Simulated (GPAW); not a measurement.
Consider O on a C site in SiC (monolayer).

```
Si O C
1.0
    -1.55000    8.05404    0.00000
    -7.75000    2.68468    0.00000
     0.00000    0.00000   10.40000
Si O C
7 1 6
Direct
  0.99419 0.00762 0.50000
  0.28597 0.14290 0.50000
  0.14105 0.56562 0.50000
  0.57147 0.28541 0.50000
  0.43619 0.71248 0.50000
  0.85714 0.42857 0.50000
  0.71398 0.85740 0.50000
  0.19048 0.76191 0.50000
  0.47710 0.90516 0.50000
  0.33373 0.33202 0.50000
  0.76060 0.04853 0.50000
  0.62057 0.47433 0.50000
  0.04796 0.19199 0.50000
  0.90291 0.61938 0.50000
```

Absorber: atom 8, with 3 Si at 1.85 Å (trigonal planar; the defect atom itself). Method: GPAW, PBE, excited-electron core hole (neutral cell), 14-atom cell with 8.2 Å between holes, 3×3×1 k points, dipole transitions, Gaussian full width 0.9 eV up to 4 eV, rising linearly to 3.5 eV at 25 eV.

**Question.** Where do the maxima of the O K edge fall?

Main maxima up to 20 eV above the zero (height): 0.8 eV (5.20), 3.9 eV (0.85), 5.2 eV (1.02), 8.0 eV (0.89) and 17.4 eV (1.03). A K edge sees empty p states; at this planar three-fold site they split into π* (normal to the plane) and σ* (in the plane). The total-energy difference is 541.82 eV. One term is added: -8.91 eV, since the hole is spin-paired here and a spin-polarised one costs that much less in the free atom (computed apart). The photon energy is then 532.91 eV. The functional leaves an error of a few eV in such absolute values.

The O K spectrum (energy from the lowest empty level; intensity scaled to a mean of 1 over the first 20 eV):

| E (eV) | isotropic | ε ∥ x | ε ∥ z |
| --- | --- | --- | --- |
| -2.0 | 0.00 | 0.00 | 0.00 |
| -1.4 | 0.00 | 0.00 | 0.00 |
| -0.8 | 0.03 | 0.00 | 0.07 |
| -0.2 | 0.47 | 0.40 | 0.59 |
| 0.4 | 3.60 | 5.02 | 0.76 |
| 1.0 | 4.43 | 6.15 | 0.99 |
| 1.6 | 1.46 | 1.64 | 1.09 |
| 2.2 | 1.26 | 1.52 | 0.74 |
| 2.8 | 1.08 | 1.39 | 0.45 |
| 3.4 | 0.68 | 0.94 | 0.16 |
| 4.0 | 0.83 | 1.21 | 0.06 |
| 4.6 | 0.73 | 0.80 | 0.57 |
| 5.2 | 1.02 | 0.87 | 1.32 |
| 5.8 | 0.79 | 0.75 | 0.87 |
| 6.4 | 0.68 | 0.78 | 0.47 |
| 7.0 | 0.75 | 0.94 | 0.37 |
| 7.6 | 0.85 | 1.04 | 0.47 |
| 8.2 | 0.88 | 0.93 | 0.78 |
| 8.8 | 0.86 | 0.81 | 0.97 |
| 9.4 | 0.85 | 0.83 | 0.88 |
| 10.0 | 0.80 | 0.77 | 0.84 |
| 10.6 | 0.78 | 0.71 | 0.91 |
| 11.2 | 0.70 | 0.61 | 0.87 |
| 11.8 | 0.55 | 0.44 | 0.76 |
| 12.4 | 0.45 | 0.34 | 0.68 |
| 13.0 | 0.43 | 0.37 | 0.56 |
| 13.6 | 0.47 | 0.48 | 0.45 |
| 14.2 | 0.54 | 0.60 | 0.41 |
| 14.8 | 0.61 | 0.70 | 0.43 |
| 15.4 | 0.69 | 0.80 | 0.48 |
| 16.0 | 0.81 | 0.94 | 0.54 |
| 16.6 | 0.94 | 1.11 | 0.61 |
| 17.2 | 1.02 | 1.20 | 0.67 |
| 17.8 | 1.00 | 1.15 | 0.69 |
| 18.4 | 0.89 | 0.99 | 0.67 |
| 19.0 | 0.76 | 0.81 | 0.64 |
| 19.6 | 0.66 | 0.69 | 0.61 |
| 20.2 | 0.62 | 0.64 | 0.58 |

The cell shows no gap over 0.35 eV; the host's own band filling, the defect's levels or the functional may be the cause. Some eV above the zero the states pass the vacuum level, and features normal to the sheet may then be states of the box. In so small a cell the defects form an ordered array, and no site is far from one. The mesh is coarse (0.29 Å⁻¹ between points), so small maxima may be mesh ripples.

Wall times of the underlying runs (GPAW, PBE, Si7C6O, 14 atoms, cutoff 450 eV), all on 4 MPI ranks of Arm Neoverse V1, shared host:

| run | k-mesh | spectrum's k-mesh | empty bands | core hole | wall time |
| --- | --- | --- | --- | --- | --- |
| SCF | 3×3×1 | – | – | – | 37 s |
| core-level spectrum | 2×2×1 | 3×3×1 | 170 | XCH | 2.3 min |

[Banner, clock and machine lines of the logs are left out without a mark of their own.]

[Logs are printed without paths, hosts, clocks, repeated set-up lines and the standing remarks that a program may print on its own settings, such as how far it seeks lower states.]

[Hosts, paths, dates, database ids (printed as entryN), source tags and the programs' standing remarks are cut or masked in the printed files.]

[Lists of maxima count a maximum above −3 eV only where it reaches 4 % of the highest in the window and stands out from its surroundings by 2 % of it (1.5 % where it reaches 55 %); shoulders and weaker maxima are passed over, and of the rest the first, up to two pre-edge ones and the few strongest are named.]
